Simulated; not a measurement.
**From LDA to G0W0: B4C (R-3m)**

How far does one-shot GW move the LDA gap of B4C (R-3m)?

Main program and level: unnamed code; LDA, then G0W0 on it, plane waves, PAW.

**1. Set-up**

Symmetry: R-3m, No. 166, trigonal system. Conventional cell: a = 5.634 Å, b = 5.634 Å, c = 12.077 Å, α = 90.00°, β = 90.00°, γ = 120.00°. B has 1 C at 1.66 Å and 5 B at 1.75 to 1.79 Å nearest. Nearest to B lie 6 B at 1.71 to 1.83 Å. Nearest to C lie 1 C at 1.33 Å and 3 B at 1.66 Å. C has 2 C at 1.33 Å nearest. Farther neighbours are not listed.

The cell and positions are those that the Materials Project relaxed with its own functionals (PBE, PBE+U or r2SCAN), kept fixed.

The logs state that the PAW files were generated under PBE.

**2. The LDA band structure**

Levels along a band path and on the mesh show where this functional puts the band edges.

This step: DFT, LDA, plane waves, PAW; PAW set soft_1.

The input, input.yaml:

```yaml
crystal:
  lattice:
    - [2.8167559445, 1.6262548028, 4.02581659]
    - [-2.8167559445, 1.6262548028, 4.02581659]
    - [0.0, -3.2525096056, 4.02581659]
  atoms:
    - { symbol: B, position: [0.30861965, 0.80644137, 0.80644137] }
    - { symbol: B, position: [0.80644137, 0.80644137, 0.30861965] }
    - { symbol: B, position: [0.80644137, 0.30861965, 0.80644137] }
    - { symbol: B, position: [0.69138035, 0.19355863, 0.19355863] }
    - { symbol: B, position: [0.19355863, 0.19355863, 0.69138035] }
    - { symbol: B, position: [0.19355863, 0.69138035, 0.19355863] }
    - { symbol: B, position: [0.67011697, 0.99407128, 0.99407128] }
    - { symbol: B, position: [0.99407128, 0.99407128, 0.67011697] }
    - { symbol: B, position: [0.99407128, 0.67011697, 0.99407128] }
    - { symbol: B, position: [0.32988303, 0.00592872, 0.00592872] }
    - { symbol: B, position: [0.00592872, 0.00592872, 0.32988303] }
    - { symbol: B, position: [0.00592872, 0.32988303, 0.00592872] }
    - { symbol: C, position: [0.60986435, 0.60986435, 0.60986435] }
    - { symbol: C, position: [0.39013565, 0.39013565, 0.39013565] }
    - { symbol: C, position: [0.5, 0.5, 0.5] }
kpoints:
  mp_grid: { grid: [6, 6, 6] }
  band_path:
    path:
      - [[0.0, 0.0, 0.0], [0.5, 0.5, 0.5], [0.72454609, 0.27545391, 0.5]]
      - [[0.5, -0.27545391, 0.27545391], [0.5, 0.0, 0.0], [0.0, 0.0, 0.0], [0.38772695, -0.38772695, 0.0]]
      - [[0.61227305, 0.0, 0.38772695], [0.5, 0.0, 0.5], [0.0, 0.0, 0.0]]
    npoints: 10
hamiltonian:
  xc: lda
  pseudopotentials: { kind: paw, paw: { folder: soft_1 }, xc_functional: pbe }
scf:
  occupations: { method: fermi_dirac, width: 0.02 }
  n_extra_bands: 9
output:
  eigenvalues: true
  write_density: true
  write_potential: true
  elf: true
  volumetric_format: npy
```

Run with:

```
dft run input.yaml --threads 4 --pin off --max-ram 138240MiB --backend cuda --events-out ev --progress --plain --runs-dir out --devices 1 --max-vram 26GiB
```

Numbers of over 12 decimals in the logs are rounded to 6 here.

The program printed:

```text
scf.n_extra_bands = 9 over 24 filled bands (N_el = 48.0): the run solves 33 bands
GPUs: using 1 of 1 available (devices: 1).
Engine: dft, x86_64-unknown-linux-gnu
Pseudopotentials: kind: paw
Pseudopotential: B, paw, valence charge 3, recommended cutoff 420 eV (normal), soft_1/B.paw
Pseudopotential: C, paw, valence charge 4, recommended cutoff 420 eV (normal), soft_1/C.paw
Functional definition: SPW92
  exchange = slater_x
  correlation = pw_c
device memory: the entry about to start is reckoned to put 2.0 GiB on a device that reports 72.7 GiB free (of which the cap on the GPU budget leaves the run 26.0 GiB)
GPU FFT provider: cuFFT
GPU libraries: cuBLAS 13.8.2, cuFFT 12.4.0, cuSOLVER 12.3.4
Crystal: 15 atoms, lattice volume = 110.648 Å³
Basis set: ecut = 420 eV, 2185 PW (Γ)
Bands: 33, of which v1, the nominal top of the filled ones, is band 24 counted from 1 (23 counted from 0)
Symmetry: 12 space group operations
Space group: R-3m (ITA 166), of the structure as read, at distance tolerance 4.8e-5 Å
k-points: 32 of 216
Non-local potential: B, projectors of the file, l = 0: 2, l = 1: 2, l = 2: 1
Non-local potential: C, projectors of the file, l = 0: 2, l = 1: 2, l = 2: 1
PAW form: soft (Blöchl's): semilocal exchange-correlation on the pseudo side does not see the compensation charge
PAW frozen core: B, regenerated for the run's functional, and the local potential with it (the file was generated under x = pbe(κ = 0.804, μ = 0.219515), c = pbe(β = 0.066725))
PAW frozen core: C, regenerated for the run's functional, and the local potential with it (the file was generated under x = pbe(κ = 0.804, μ = 0.219515), c = pbe(β = 0.066725))
PAW one-centre angular grid: B, 110 points (default); XC on 64 Gauss nodes
PAW one-centre angular grid: C, 110 points (default); XC on 64 Gauss nodes
Initial density: superposition of atomic densities (chi_scale 0.1, normalization cell, long waves kept (reshape's long-wave potential 0.16 eV rms))
Initial wavefunctions: pseudopotential atomic-orbital guess
GPU buffer pool allocated for 46656 grid points (all kernels)
GPU transforms: local potential and band sums: pruned to the plane-wave sphere, on 36×36×36
Functional: x = slater, c = lda
SCF iter   1: F=—  HF=-2535.782197 eV  |F-HF|=—  |Δ(HF+E_count)|=         —  Δρ=1.17e-1  dr2=2.48e1  ethr=3.10e-3  ⟨swp⟩=6.7  Hψ=5541  notcnv=0
preconditioner: auto → Resta (q_TF=auto, 2.374 Å⁻¹)  ε∞=5.1  [insulator: Δε(μ)=4.290 eV  Ē_g=12.133 eV  σ=0.020 eV  W_gap=1.00  n_scr=20 (ndim 8)  ℏωp=24.5 eV  f_vac=0.000  D(μ)=0.00/eV (n_scr^D=0)  ε∞_Penn≈5.1]
SCF iter   2: F=—  HF=-2529.029248 eV  |F-HF|=—  |Δ(HF+E_count)|=    6.75e0  Δρ=5.83e-2  dr2=6.07e0  ethr=3.10e-3  ⟨swp⟩=3.4  Hψ=2550  notcnv=0  defer=64
SCF iter   3: F=—  HF=-2526.734938 eV  |F-HF|=—  |Δ(HF+E_count)|=    2.29e0  Δρ=1.22e-2  dr2=2.08e-1  ethr=3.10e-3  ⟨swp⟩=3.0  Hψ=2521  notcnv=0  defer=64
SCF iter   4: F=—  HF=-2526.681594 eV  |F-HF|=—  |Δ(HF+E_count)|=   5.33e-2  Δρ=4.29e-3  dr2=1.71e-2  ethr=4.32e-4  ⟨swp⟩=2.0  Hψ=2304  notcnv=0  defer=64
SCF iter   5: F=—  HF=-2526.681382 eV  |F-HF|=—  |Δ(HF+E_count)|=   2.12e-4  Δρ=1.02e-3  dr2=1.53e-3  ethr=3.56e-5  ⟨swp⟩=2.0  Hψ=1984  notcnv=0  defer=64
SCF iter   6: F=—  HF=-2526.681235 eV  |F-HF|=—  |Δ(HF+E_count)|=   1.47e-4  Δρ=2.35e-4  dr2=7.26e-5  ethr=3.19e-6  ⟨swp⟩=2.0  Hψ=1713  notcnv=0  defer=64
SCF iter   7: F=—  HF=-2526.681276 eV  |F-HF|=—  |Δ(HF+E_count)|=   4.15e-5  Δρ=4.15e-5  dr2=2.29e-6  ethr=1.51e-7  ⟨swp⟩=2.4  Hψ=1841  notcnv=0  defer=64
SCF iter   8: F=-2526.681277 eV  HF=-2526.681277 eV  |F-HF|=3.30e-8  |Δ(HF+E_count)|=   1.39e-7  Δρ=7.61e-6  dr2=8.76e-8  ethr=2.08e-10  ⟨swp⟩=10.2  Hψ=5072  notcnv=0
SCF 1 converged in 8 iterations: F = -2526.681277 eV  dr2 = 8.76e-8
  greatest PAW one-centre occupation: 0.729 electrons in one spin orbital (limit 2), on the C atom at site 14 (counted from 0), in its partial waves of l = 0
device memory: the entry about to start is reckoned to put 3.9 GiB on a device that reports 70.0 GiB free (of which the cap on the GPU budget leaves the run 26.0 GiB)
NSCF: frozen V_eff on 73 k-points, pencils in batches of 32, up to order 148
SCF converged after 8 iterations
Free energy (F): -2526.681277 eV
Harris-Foulkes:  -2526.681277 eV  (|F-HF|=3.30e-8)
Internal energy: -2526.681277 eV  (E = F + TS)
E sigma→0 (E₀):  -2526.681277 eV
Fermi energy:    8.534378 eV
--- Per-component energies (eV) ---
  E_band       = 74.799701
  E_kinetic    = 867.534236
  E_local      = -663.384832  (includes V_loc(G=0)·N_el)
  E_nonlocal   = 174.653356
  E_hartree    = 198.041306
  E_xc         = -533.618607
  E_vxc        = -637.719191  (∫ρ·V_xc dr)
  E_paw        = -1143.574390  (= ΣΔE_a)
  E_vpaw       = -62.365330  (= ΣTr[D̂ρ^β])
  E_aug_tail   = 0.000147  (compensation charges beyond the density's cutoff)
  E_ewald      = -1427.071001
  E_core_change = 0.738509  (= ΣΔE_core)
  E_smearing   = -0.000000  (= −TS)
  E_closure    = -0.000000  (closes the sum)
  Σ components = -2526.681277   (vs F -2526.681277, Δ=0.00e0)
--- Band table (eV; the first three rows and the last of 32) ---
  k-point 0: bands = [... 20 lower, 6.7651, 6.7651, 7.7188, 7.7188, 10.1994, 10.1994, 12.7558, 13.5410, ... 5 higher]
  k-point 1: bands = [... 20 lower, 6.3728, 6.7189, 7.3242, 7.7472, 9.9391, 10.2433, 13.1148, 13.3487, ... 5 higher]
  k-point 2: bands = [... 20 lower, 6.0732, 6.5277, 6.6178, 7.7711, 9.4805, 10.1445, 12.6239, 13.5527, ... 5 higher]
  k-point 31: bands = [... 20 lower, 6.4755, 7.0505, 7.0505, 7.3865, 9.6190, 9.6190, 12.0263, 12.2867, ... 5 higher]
```

It took 7.5 s on 1 × NVIDIA H100 80GB HBM3 (shared by 3 runs) with 4 threads of AMD EPYC 7R13 (Zen 3), shared host; peak memory 0.91 GiB.

This step gave:

- filled bands: 24
- gap: 1.509 eV
- valence top at: k = (0.350, 0.000, 0.000)
- conduction bottom at: L
- least direct gap: 1.515 eV

Over mesh and path the gap is 1.509 eV, from k = (0.350, 0.000, 0.000) to k = (0.500, 0.000, 0.000). The least direct gap found is 1.515 eV, at k = (0.500, 0.000, 0.000).

The electronic bands at the labelled points (eV, zero at the top of the highest nominally filled band):

```csv
point,band 21,band 22,band 23,band 24,band 25,band 26,band 27,band 28
Γ,-1.01,-1.01,-0.05,-0.05,2.43,2.43,4.98,5.77
halfway,-1.49,-1.27,-1.27,-1.26,2.39,2.39,4.87,5.40
T,-1.30,-0.72,-0.72,-0.38,1.85,1.85,4.25,4.52
halfway,-1.61,-1.06,-0.88,-0.53,1.99,2.02,4.28,4.81
H2,-1.90,-1.40,-1.04,-1.01,1.99,2.20,4.07,4.60
jump to H0,-1.90,-1.40,-1.04,-1.01,1.99,2.20,4.07,4.60
halfway,-1.68,-1.63,-1.26,-0.41,1.67,2.16,4.40,4.60
L,-1.94,-1.90,-1.02,-0.01,1.51,2.20,4.35,5.38
halfway,-1.45,-1.14,-0.85,-0.01,1.93,2.46,5.27,5.68
Γ,-1.01,-1.01,-0.05,-0.05,2.43,2.43,4.98,5.77
halfway,-1.94,-1.08,-0.78,-0.19,1.83,2.38,5.47,5.84
S0,-2.01,-1.96,-0.87,-0.62,1.84,2.26,3.67,4.76
jump to S2,-2.01,-1.96,-0.87,-0.62,1.84,2.26,3.67,4.76
halfway,-1.92,-1.82,-0.61,-0.61,2.07,2.28,3.55,4.50
F,-1.92,-1.67,-0.62,-0.53,2.17,2.29,3.55,4.40
halfway,-1.48,-1.19,-0.89,-0.39,2.13,2.28,5.10,5.11
Γ,-1.01,-1.01,-0.05,-0.05,2.43,2.43,4.98,5.77
```

ELF in the ac plane of the conventional cell at fractional y = 0.000, with atoms of B and C within 0.2 Å of it. It is the smooth field of the valence electrons, not physical close to the nuclei.

Ten even steps from '0' (0.03) to '9' (0.93), each cell a mean:
```
0147874002688620
4468862001478754
7755541000255567
7655641001355567
3335542222345433
0012345555432100
1012466224653101
6654576104764456
4785578767865785
2574356667643673
8852135666421378
3551048999610364
6751037898510376
7752245555522477
1585467777754773
6875578547864687
4433576103764334
0001356435642100
0113334444433210
5445642111356544
8755541000255568
6666641000356666
2368863001578742
0147874002688520
```
Columns run along a (5.6 Å), rows up along c (12.1 Å), edges of the conventional cell, whose origin can differ from the input's. Atoms in or near the plane, at fractional coordinates: B at (0.50, 0.31), B at (0.50, 0.69), C at (0.00, 0.61), C at (0.00, 0.39), C at (0.00, 0.50).

Valence density in the ac plane of the conventional cell at fractional y = 0.000, with atoms of B and C within 0.2 Å of it. It is the smooth field of the valence electrons, not physical close to the nuclei.

Ten even steps from '_' (0.1 e/Å³) to '@' (2.3 e/Å³), each cell a mean:
```
____..::--..________..::--::..__
....::--::..__________..----::..
::----::..____________..::----::
..........____________..........
________________________________
____________..........__________
__________..::::::::....________
......__....::::::--::..........
**++::......::::--::::....::==**
##**--........::::........::==##
@@++::______..::::::..____..--%%
%%++..______..----::..______--##
@@++..______..----::..____..--%%
@@++::______..::::....____..--%%
##**--........::::::......::++##
++==::......::----::::......--==
________....::::::--::..________
__________....::::::..__________
______________......____________
____....________________....____
::::::::..____________....::::::
::::----::____________..::----::
....::--::..________..::--::....
____..::--::________..::--::..__
```
Columns run along a (5.6 Å), rows up along c (12.1 Å), edges of the conventional cell, whose origin can differ from the input's. Atoms in or near the plane, at fractional coordinates: B at (0.50, 0.31), B at (0.50, 0.69), C at (0.00, 0.61), C at (0.00, 0.39), C at (0.00, 0.50).

(Part 1 of 2 ends here.)

[Paths, hosts, dates, memory and timing lines, banners, echoed tables and standing remarks are left out of the program output.]

[Logs are printed without paths, hosts, clocks, repeated set-up lines and the standing remarks that a program may print on its own settings, such as how far it seeks lower states.]

[Runs of the session that timed out or met a known fault of the program may be left out.]

[Cells called generated may have been cut or substituted from an entry of the Crystallography Open Database or the Materials Project.]

[Hosts, paths, dates, database ids (printed as entryN), source tags and the programs' standing remarks are cut or masked in the printed files.]

[Where an RPA ε∞ is given, it is that of the G0W0 mesh and is not shown converged in it. Names of k-points follow the symmetry that the program found, which can be lower than the space group named. Band edges on a path are those of the sampled points; other points can move an edge, and change direct to indirect where valleys lie close.]

[Hybrid gaps are those of their k-mesh and are not shown converged in it.]
